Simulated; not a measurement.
# B on Au(100): change of the work function, part 3 of 5

Wanted: Δφ(θ) for B/Au(100), starting from the top site.

Plane-wave DFT, PBE, built-in PAW (the session's first sound run).

So far, work function, upper face (eV): step 2 (the clean slab) 5.09; step 3 (17 atoms, coverage 0.25 ML, cell 2x2) 5.19.

### 4. Adsorbate added, k-mesh 5×5×1, coverage 0.5 ML

System of this step: BAu8 (B/Au(100)). The cell holds 18 atoms: 16 Au and 2 B. Cell: a = 5.770 Å, b = 5.770 Å, c = 26.513 Å, α = 90.0°, β = 90.0°, γ = 90.0°. Vacuum lies along c.

Another coverage, to see how the dipoles act on each other as their distance changes.

Input file input.yaml:

```yaml
crystal:
  lattice:
    - [5.7699913344, 0.0, 0.0]
    - [0.0, 5.7699913344, 0.0]
    - [0.0, 0.0, 26.5126724124]
  atoms:
    - { symbol: Au, position: [0.25, 0.25, 0.3394603101] }
    - { symbol: Au, position: [0.0, 0.0, 0.4164046471] }
    - { symbol: Au, position: [0.25, 0.25, 0.4974589754] }
    - { symbol: Au, position: [0.0, 0.0, 0.5775605029] }
    - { symbol: Au, position: [0.25, 0.75, 0.3394603101] }
    - { symbol: Au, position: [0.0, 0.5, 0.4164046471] }
    - { symbol: Au, position: [0.25, 0.75, 0.4974589754] }
    - { symbol: Au, position: [0.0, 0.5, 0.5775605029] }
    - { symbol: Au, position: [0.75, 0.25, 0.3394603101] }
    - { symbol: Au, position: [0.5, 0.0, 0.4164046471] }
    - { symbol: Au, position: [0.75, 0.25, 0.4974589754] }
    - { symbol: Au, position: [0.5, 0.0, 0.5775605029] }
    - { symbol: Au, position: [0.75, 0.75, 0.3394603101] }
    - { symbol: Au, position: [0.5, 0.5, 0.4164046471] }
    - { symbol: Au, position: [0.75, 0.75, 0.4974589754] }
    - { symbol: Au, position: [0.5, 0.5, 0.5775605029] }
    - { symbol: B, position: [0.0, 0.0, 0.6605396899] }
    - { symbol: B, position: [0.5, 0.5, 0.6605396899] }
kpoints:
  mp_grid: { grid: [5, 5, 1] }
hamiltonian:
  xc: pbe
scf:
  occupations: { method: fermi_dirac, width: 0.1 }
  convergence: { dr2_threshold: 1.0e-08 }
efield:
  axis: 3
  dipole_correction: true
  ramp_position: 0.97
  ramp_width: 0.06
relax:
  f_tol: 0.02
  max_steps: 60
  constraints: [{ sites: [0, 1, 4, 5, 8, 9, 12, 13] }]
output:
  bader: true
  dos: { projected: true, e_range: [-8, 4] }
  write_potential: true
  write_density: true
  volumetric_format: npy
```

Started as:

```console
> dft run input.yaml --threads 4 --pin off --max-ram 12288MiB --backend cpu --events-out ev --progress --plain --runs-dir out
```

Numbers of over 12 decimals in the logs are rounded to 6 here.

What it wrote:

```text
[...]
Crystal: 18 atoms, lattice volume = 882.681 Å³
Basis set: ecut = 420 eV, 17349 PW (Γ), exchange–correlation on 80×80×360 points (8 copies of the dense FFT grid, shifted against one another)
Bands: 186, of which v1, the nominal top of the filled ones, is band 155 counted from 1 (154 counted from 0)
Symmetry: 16 space group operations
[...]
k-points: 6 of 25
[...]
SCF iter   1: F=—  HF=-210690.243551 eV  |F-HF|=—  |Δ(HF+E_count)|=         —  Δρ=4.66e-3  dr2=2.90e0  ethr=1.77e-3  p=-0.258 e·Å  D=-5.28e-2 V/Å  ΔV_dip=1.40 eV  dr2_dipole=1.87e0  V_vac-E_F(+/−)=5.98/4.58 eV  ⟨swp⟩=7.7  Hψ=4729  notcnv=0  defer=32
[...]
SCF iter  10: F=-210690.117120 eV  HF=-210690.117120 eV  |F-HF|=2.02e-8  |Δ(HF+E_count)|=   4.77e-8  Δρ=4.00e-7  dr2=2.78e-9  ethr=3.23e-12  p=-0.021 e·Å  D=-4.27e-3 V/Å  ΔV_dip=0.11 eV  dr2_dipole=1.41e-11  V_vac-E_F(+/−)=5.21/5.10 eV  ⟨swp⟩=18.2  Hψ=8853  notcnv=0
SCF 1 converged in 10 iterations: F = -210690.117120 eV  dr2 = 2.78e-9
[...]
relax step   1: F+E_penalty+E_count = -210690.11712040 eV  Δ(F+E_penalty+E_count) = +0.000e0 eV  max|allowed force component| = 2.043e0 eV/Å  Δτ_max = 0.0000 Å  (10 SCF iters, accepted)
[...]
SCF iter  10: F=-210690.701729 eV  HF=-210690.701729 eV  |F-HF|=1.54e-8  |Δ(HF+E_count)|=   2.03e-8  Δρ=5.56e-7  dr2=3.65e-9  ethr=3.23e-12  p=-0.051 e·Å  D=-1.05e-2 V/Å  ΔV_dip=0.28 eV  dr2_dipole=1.26e-11  V_vac-E_F(+/−)=5.37/5.10 eV  ⟨swp⟩=15.8  Hψ=8016  notcnv=0
SCF 2 converged in 10 iterations: F = -210690.701729 eV  dr2 = 3.65e-9
relax step   2: F+E_penalty+E_count = -210690.70172911 eV  Δ(F+E_penalty+E_count) = -5.846e-1 eV  max|allowed force component| = 5.607e-1 eV/Å  Δτ_max = 0.1065 Å  (10 SCF iters, accepted)
SCF iter   1: F=—  HF=-210690.756399 eV  |F-HF|=—  |Δ(HF+E_count)|=         —  Δρ=3.47e-3  dr2=2.19e-1  ethr=2.14e-3  p=-0.051 e·Å  D=-1.05e-2 V/Å  ΔV_dip=0.28 eV  dr2_dipole=5.13e-3  V_vac-E_F(+/−)=5.37/5.09 eV  ⟨swp⟩=4.0  Hψ=2311  notcnv=0  defer=70
[...]
SCF iter  10: F=-210690.733386 eV  HF=-210690.733386 eV  |F-HF|=1.69e-9  |Δ(HF+E_count)|=   1.52e-8  Δρ=3.02e-7  dr2=2.53e-9  ethr=3.23e-12  p=-0.048 e·Å  D=-9.85e-3 V/Å  ΔV_dip=0.26 eV  dr2_dipole=6.40e-10  V_vac-E_F(+/−)=5.36/5.09 eV  ⟨swp⟩=10.2  Hψ=7402  notcnv=0
SCF 3 converged in 10 iterations: F = -210690.733386 eV  dr2 = 2.53e-9
relax step   3: F+E_penalty+E_count = -210690.73338640 eV  Δ(F+E_penalty+E_count) = -3.166e-2 eV  max|allowed force component| = 3.713e-1 eV/Å  Δτ_max = 0.0909 Å  (10 SCF iters, accepted)
[...]
relax step   4: F+E_penalty+E_count = -210690.74879973 eV  Δ(F+E_penalty+E_count) = -1.541e-2 eV  max|allowed force component| = 4.061e-2 eV/Å  Δτ_max = 0.0644 Å  (9 SCF iters, accepted)
SCF iter   1: F=—  HF=-210690.749718 eV  |F-HF|=—  |Δ(HF+E_count)|=         —  Δρ=2.69e-4  dr2=4.87e-4  ethr=1.59e-6  p=-0.048 e·Å  D=-9.86e-3 V/Å  ΔV_dip=0.26 eV  dr2_dipole=1.45e-5  V_vac-E_F(+/−)=5.36/5.10 eV  ⟨swp⟩=2.3  Hψ=2020  notcnv=0  defer=32
[...]
SCF iter   7: F=-210690.748922 eV  HF=-210690.748922 eV  |F-HF|=1.10e-8  |Δ(HF+E_count)|=   2.53e-8  Δρ=3.51e-7  dr2=1.45e-9  ethr=3.23e-12  p=-0.048 e·Å  D=-9.86e-3 V/Å  ΔV_dip=0.26 eV  dr2_dipole=1.76e-10  V_vac-E_F(+/−)=5.36/5.10 eV  ⟨swp⟩=12.5  Hψ=8055  notcnv=0
SCF 5 converged in 7 iterations: F = -210690.748922 eV  dr2 = 1.45e-9
relax step   5: F+E_penalty+E_count = -210690.74892242 eV  Δ(F+E_penalty+E_count) = -1.227e-4 eV  max|allowed force component| = 7.237e-3 eV/Å  Δτ_max = 0.0056 Å  (7 SCF iters, accepted)
[...]
the search or the solves at the SCF's close seem to have found levels that the self-consistency loop had missed (the run counts 3). By its estimate they hold under 1e-12 electrons; where the run keeps them, the occupations were computed again with them
[...]
SCF converged after 7 iterations
Free energy (F): -210690.748922 eV
[...]
Internal energy: -210690.511691 eV  (E = F + TS)
E sigma→0 (E₀):  -210690.630307 eV
Entropy (-TS):   -0.237231 eV (-13.180 meV/atom)
Fermi energy:    3.056204 eV
Dipole field:    D = -0.009866 V/Å  (p = -0.048125 e·Å, saw-weighted, corrected)
Work function:   Φ+ = 5.3599 eV   Φ− = 5.0983 eV
[...]
--- Forces (eV/Å), atoms counted from 1 ---
  atom   1  Au    -0.00000000     0.00000000    -0.34186561
  atom   2  Au     0.00000000     0.00000000     0.35582418
  atom   3  Au     0.00000000    -0.00000000    -0.00723661
  atom   4  Au     0.00000000    -0.00000000     0.00254818
  atom   5  Au    -0.00000000    -0.00000000    -0.34186561
  atom   6  Au     0.00000000    -0.00000000     0.33956993
  atom   7  Au    -0.00000000    -0.00000000    -0.00723661
  atom   8  Au     0.00000000    -0.00000000     0.00250112
  atom   9  Au    -0.00000000    -0.00000000    -0.34186561
  atom  10  Au     0.00000000    -0.00000000     0.33956993
  atom  11  Au    -0.00000000    -0.00000000    -0.00723661
  atom  12  Au     0.00000000    -0.00000000     0.00250112
  atom  13  Au    -0.00000000     0.00000000    -0.34186561
  atom  14  Au     0.00000000     0.00000000     0.35582418
  atom  15  Au     0.00000000    -0.00000000    -0.00723661
  atom  16  Au     0.00000000    -0.00000000     0.00254818
  atom  17  B     -0.00000000    -0.00000000    -0.00223572
  atom  18  B     -0.00000000    -0.00000000    -0.00223572
  max |Σ_I F_I| component: 6.52e-6 eV/Å
--- Band table (eV; the first three rows and the last of 6) ---
  k-point 0: bands = [... 151 lower, 2.6132, 2.6175, 2.6837, 2.9772, 2.9772, 3.2520, 3.2530, 3.8340, ... 27 higher]
  k-point 1: bands = [... 151 lower, 2.7510, 2.8446, 2.8629, 2.9839, 3.2384, 3.6213, 3.8725, 4.1039, ... 27 higher]
  k-point 2: bands = [... 151 lower, 2.1649, 3.2271, 3.3657, 3.3855, 3.7230, 3.7687, 3.9080, 3.9392, ... 27 higher]
  k-point 5: bands = [... 151 lower, 1.4297, 1.6061, 1.9964, 2.2726, 2.7856, 2.8310, 3.4126, 4.0662, ... 27 higher]
--- Relaxed structure (5 steps of the walk, 5 accepted, 0 SCFs on fresh bases) ---
  F+E_penalty+E_count = -210690.74892242 eV   max|allowed force component| = 7.237e-3 eV/Å
  atoms:
    - { symbol: Au, position: [0.25, 0.25, 0.339460] }
    - { symbol: Au, position: [0.0, 0.0, 0.416405] }
    - { symbol: Au, position: [0.25, 0.25, 0.497270] }
    - { symbol: Au, position: [4.3732296138073175e-18, 0, 0.582459] }
    - { symbol: Au, position: [0.25, 0.75, 0.339460] }
    - { symbol: Au, position: [0.0, 0.5, 0.416405] }
    - { symbol: Au, position: [0.25, 0.75, 0.497270] }
    - { symbol: Au, position: [-3.6771659555767853e-19, 0.5, 0.577149] }
    - { symbol: Au, position: [0.75, 0.25, 0.339460] }
    - { symbol: Au, position: [0.5, 0.0, 0.416405] }
    - { symbol: Au, position: [0.75, 0.25, 0.497270] }
    - { symbol: Au, position: [0.5, 0, 0.577149] }
    - { symbol: Au, position: [0.75, 0.75, 0.339460] }
    - { symbol: Au, position: [0.5, 0.5, 0.416405] }
    - { symbol: Au, position: [0.75, 0.75, 0.497270] }
    - { symbol: Au, position: [0.5, 0.5, 0.582459] }
    - { symbol: B, position: [-4.38179060456835e-18, 0, 0.655631] }
    - { symbol: B, position: [0.5, 0.5, 0.655631] }
--- Bader charges: 18 sites ---
  site symbol  charge [e]  shift [e]
     0     Au     -0.0364     0.0000
     1     Au      0.0396     0.0000
     2     Au     -0.0167     0.0000
     3     Au     -0.4321     0.0001
     4     Au     -0.0364     0.0000
     5     Au      0.0377     0.0000
     6     Au     -0.0167     0.0000
     7     Au     -0.0450     0.0000
     8     Au     -0.0364     0.0000
     9     Au      0.0377     0.0000
    10     Au     -0.0167     0.0000
    11     Au     -0.0450     0.0000
    12     Au     -0.0364     0.0000
    13     Au      0.0396     0.0000
    14     Au     -0.0167     0.0000
    15     Au     -0.4321     0.0001
    16      B      0.5059     0.0001
    17      B      0.5059     0.0001
  estimated error of the sums over rays = 2.4e-4 e
```

Elapsed: 3.5 min, on 4 threads of Arm Neoverse V1, shared host; peak memory 3.5 GiB; 14 min of CPU time.

Step by step:

```tsv
step	energy less that of the first step (eV)	largest force component (eV/Å)
1	0.0000	2.0426
2	-0.5846	0.5607
3	-0.6163	0.3713
4	-0.6317	0.0406
5	-0.6318	0.0072
```

The run keeps the 16 symmetry operations that it works with, so distortions that break them were not tested.

The atoms that moved most (Å):

```tsv
atom	dx	dy	dz	length
B18	0.000	0.000	-0.130	0.130
B17	0.000	0.000	-0.130	0.130
Au16	0.000	0.000	0.130	0.130
Au4	0.000	0.000	0.130	0.130
Au8	0.000	0.000	-0.011	0.011
Au12	0.000	0.000	-0.011	0.011
Au3	0.000	0.000	-0.005	0.005
Au15	0.000	0.000	-0.005	0.005
```

Final coordinates:

```cif
data_structure
_symmetry_space_group_name_H-M 'P 1'
_symmetry_Int_Tables_number 1
_cell_length_a 5.7700
_cell_length_b 5.7700
_cell_length_c 26.5127
_cell_angle_alpha 90.000
_cell_angle_beta 90.000
_cell_angle_gamma 90.000
_cell_volume 882.68
loop_
_atom_site_label
_atom_site_type_symbol
_atom_site_fract_x
_atom_site_fract_y
_atom_site_fract_z
_atom_site_occupancy
Au1 Au 0.25000 0.25000 0.33946 1
Au2 Au 0.00000 0.00000 0.41640 1
Au3 Au 0.25000 0.25000 0.49727 1
Au4 Au 0.00000 0.00000 0.58246 1
Au5 Au 0.25000 0.75000 0.33946 1
Au6 Au 0.00000 0.50000 0.41640 1
Au7 Au 0.25000 0.75000 0.49727 1
Au8 Au 0.00000 0.50000 0.57715 1
Au9 Au 0.75000 0.25000 0.33946 1
Au10 Au 0.50000 0.00000 0.41640 1
Au11 Au 0.75000 0.25000 0.49727 1
Au12 Au 0.50000 0.00000 0.57715 1
Au13 Au 0.75000 0.75000 0.33946 1
Au14 Au 0.50000 0.50000 0.41640 1
Au15 Au 0.75000 0.75000 0.49727 1
Au16 Au 0.50000 0.50000 0.58246 1
B17 B 0.00000 0.00000 0.65563 1
B18 B 0.50000 0.50000 0.65563 1
```

Numbers from this step:

| Quantity | Value |
| --- | --- |
| energy at zero smearing | -210690.6303 eV |
| work function, upper face | 5.360 eV |
| work function, lower face | 5.098 eV |
| dipole along the normal | -0.04812 e·Å |
| step between the vacuum levels | 0.2616 eV |

The density of states has structure finer than the step of the table below, so its rows give means over 0.25 eV, whole bins alone (the curve runs from -8 to 1.98 eV). Peaks (eV: height): -5.260: 66.3, -4.600: 58.9, -4.360: 62.7, -4.060: 58.9, -3.940: 58.6, -2.920: 60.8, -2.830: 64.5.

Table of density of states by energy, zero at the Fermi level; means over each step:

energy (eV), density of states (states/eV a cell) and a bar:
```
    -7.75        3.8 ##
    -7.50        1.2 
    -7.25        3.5 ##
    -7.00        3.8 ##
    -6.75       11.0 #######
    -6.50       12.0 #######
    -6.25       22.4 ###############
    -6.00       33.4 ######################
    -5.75       34.1 #######################
    -5.50       25.8 #################
    -5.25       36.3 ########################
    -5.00       24.5 ################
    -4.75       32.3 #####################
    -4.50       33.1 ######################
    -4.25       45.1 ##############################
    -4.00       40.7 ###########################
    -3.75       30.6 ####################
    -3.50       34.8 #######################
    -3.25       37.4 #########################
    -3.00       39.4 ##########################
    -2.75       36.8 ########################
    -2.50       39.2 ##########################
    -2.25       40.7 ###########################
    -2.00       35.2 #######################
    -1.75       20.2 #############
    -1.50       10.5 ######
    -1.25        5.6 ###
    -1.00        4.4 ##
    -0.75        6.5 ####
    -0.50        4.4 ##
    -0.25        7.7 ####
     0.00        8.1 #####
     0.25        6.2 ###
     0.50        6.6 ####
     0.75        6.4 ####
     1.00        7.2 ####
     1.25        6.6 ####
     1.50        7.9 #####
     1.75        9.1 #####
```

Projected DOS per atom over height of the atomic layer and energy from the Fermi level. Layers: Au4 Au4 Au4 Au4 B2 from below.

Ten even steps from '0' (0.07 states/eV) to '9' (3.24 states/eV), each cell a mean:
```
00006
00003
00003
00001
00002
00001
00001
11101
66420
97651
95660
84770
74450
78960
55850
35460
36470
47670
13320
01110
00000
00001
```
Columns: height of the atomic layer (Å) from 9 to 17.4; rows upwards: energy from the Fermi level (eV) from -7.96 to 1.95.

The relaxation took 5 steps and lowered the energy by 0.63 eV; the largest force on the free atoms ends at 0.0072 eV/Å.

The covered face has 5.36 eV, +0.27 eV against the clean one; the bare back face has moved by +0.05 eV, a measure of how thin the slab is.

### 5. Adsorbate added, k-mesh 10×10×1, coverage 1 ML

System of this step: BAu4 (B/Au(100)). The cell holds 5 atoms: 4 Au and 1 B. Its edges and angles: a = 2.885 Å, b = 2.885 Å, c = 26.513 Å, α = 90.0°, β = 90.0°, γ = 90.0°. Vacuum lies along c.

Another coverage, to see how the dipoles act on each other as their distance changes.

input.yaml, the sections that differ from step 4:

```yaml
crystal:
  lattice:
    - [2.8849956672, 0.0, 0.0]
    - [0.0, 2.8849956672, 0.0]
    - [0.0, 0.0, 26.5126724124]
  atoms:
    - { symbol: Au, position: [0.5, 0.5, 0.3394603101] }
    - { symbol: Au, position: [0.0, 0.0, 0.4164046471] }
    - { symbol: Au, position: [0.5, 0.5, 0.4974589754] }
    - { symbol: Au, position: [0.0, 0.0, 0.5775605029] }
    - { symbol: B, position: [0.0, 0.0, 0.6605396899] }
kpoints:
  mp_grid: { grid: [10, 10, 1] }
relax:
  f_tol: 0.02
  max_steps: 60
  constraints: [{ sites: [0, 1] }]
output:
  bader: true
  write_potential: true
  write_density: true
  volumetric_format: npy
# hamiltonian, scf, efield: as in step 4
```

What it wrote:

```text
[...]
Crystal: 5 atoms, lattice volume = 220.670 Å³
Basis set: ecut = 420 eV, 4293 PW (Γ), exchange–correlation on 40×40×360 points (8 copies of the dense FFT grid, shifted against one another)
Bands: 48, of which v1, the nominal top of the filled ones, is band 40 counted from 1 (39 counted from 0)
Symmetry: 8 space group operations
[...]
- { symbol: Au, position: [7.269085386525221e-18, 0.0, 0.581632] }
    - { symbol: B, position: [-5.519104728501023e-18, 0.0, 0.657449] }
--- Bader charges: 5 sites ---
  site symbol  charge [e]  shift [e]
     0     Au     -0.0346     0.0000
     1     Au      0.0391     0.0000
     2     Au     -0.0547     0.0000
     3     Au     -0.2215     0.0036
     4      B      0.2716     0.0036
  estimated error of the sums over rays = 2.6e-4 e
[key lines of the parts left out:]
SCF converged after 8 iterations
Free energy (F): -52749.173742 eV
Fermi energy:    3.185842 eV
Dipole field:    D = -0.029839 V/Å  (p = -0.036389 e·Å, saw-weighted, corrected)
Work function:   Φ+ = 5.8611 eV   Φ− = 5.0700 eV
```

Run time: 27 s. Hardware: 4 threads; peak memory 0.58 GiB; 1.7 min of CPU time.

Step by step:

```tsv
step	energy less that of the first step (eV)	largest force component (eV/Å)
1	0.0000	1.3954
2	-0.1116	0.5751
3	-0.1328	0.4463
4	-0.1419	0.0021
```

The run keeps the 8 symmetry operations that it works with, so distortions that break them were not tested.

The atoms that moved most (Å):

```tsv
atom	dx	dy	dz	length
Au4	0.000	0.000	0.108	0.108
B5	0.000	0.000	-0.082	0.082
Au3	0.000	0.000	-0.007	0.007
```

Final coordinates:

```xyz
5
Lattice="2.8850 0.0000 0.0000 0.0000 2.8850 0.0000 0.0000 0.0000 26.5127" Properties=species:S:1:pos:R:3
Au    1.4425    1.4425    9.0000
Au    0.0000    0.0000   11.0400
Au    1.4425    1.4425   13.1816
Au    0.0000    0.0000   15.4206
B     0.0000    0.0000   17.4307
```

Running mean over 2.04 Å of the planar mean; the ramp of the sawtooth is left out. The electron's electrostatic potential energy less the Fermi level by z:

```tsv
z (Å)	electron's electrostatic potential energy less the Fermi level (eV)
3.5	5.07
4.0	5.07
4.5	5.07
5.0	5.07
5.5	5.06
6.0	5.03
6.5	4.91
7.0	4.40
7.5	2.28
8.0	-1.98
8.5	-6.09
9.0	-7.98
9.5	-8.39
10.0	-8.53
10.5	-8.60
11.0	-8.57
11.5	-8.15
12.0	-7.77
12.5	-7.89
13.0	-8.33
13.5	-8.08
14.0	-7.26
14.5	-7.24
15.0	-8.06
15.5	-8.35
16.0	-6.97
16.5	-5.09
17.0	-2.96
17.5	-1.52
18.0	-0.281
18.5	2.43
19.0	4.83
19.5	5.60
20.0	5.80
20.5	5.85
21.0	5.86
21.5	5.86
22.0	5.86
22.5	5.86
23.0	5.86
```

The relaxation took 4 steps and lowered the energy by 0.14 eV; the largest force on the free atoms ends at 0.0021 eV/Å.

The covered face has 5.86 eV, +0.77 eV against the clean one; the bare back face has moved by +0.02 eV, a measure of how thin the slab is.

### 6. Work function against coverage

This step: plane-wave DFT, PBE, built-in PAW; work function against coverage.

The runs are now put side by side.

Numbers from this step:

| Property | Result |
| --- | --- |
| work function of the clean face | 5.091 eV |
| largest change of the work function | 0.7706 eV |

The work function of the covered face by coverage:

```tsv
coverage (adsorbates/nm²)	work function of the covered face (eV)
0.00	5.09
3.00	5.19
6.01	5.36
12.01	5.86
```

The dipole per adsorbate comes from the change of the cell's dipole. Coverage, by row:

```tsv
coverage (1/nm²)	coverage (ML)	work function (eV)	change (eV)	dipole per adsorbate, positive end outwards (debye)	mean height of the added atoms over the highest substrate atom (Å)
3.004	0.25	5.189	0.09874	-0.072	1.937
6.007	0.5	5.36	0.2694	-0.096	1.94
12.01	1	5.861	0.7706	-0.165	2.01
```

(Continued in part 4 of 5.)

[Logs are printed without paths, hosts, clocks, repeated set-up lines and the standing remarks that a program may print on its own settings, such as how far it seeks lower states.]

[Hosts, paths, dates, database ids (printed as entryN), source tags and the programs' standing remarks are cut or masked in the printed files.]

[Maps of the electrostatic potential energy from the program leave out the sawtooth potential of an applied field or a dipole correction, so their vacuum need not be flat; planar profiles and work functions include it.]

[The density of states shown here was stored with 400 of the rows of the run's finer table, so its peaks can read low, often by over a quarter, or be missed, and its means over a window can be off by a tenth or more.]
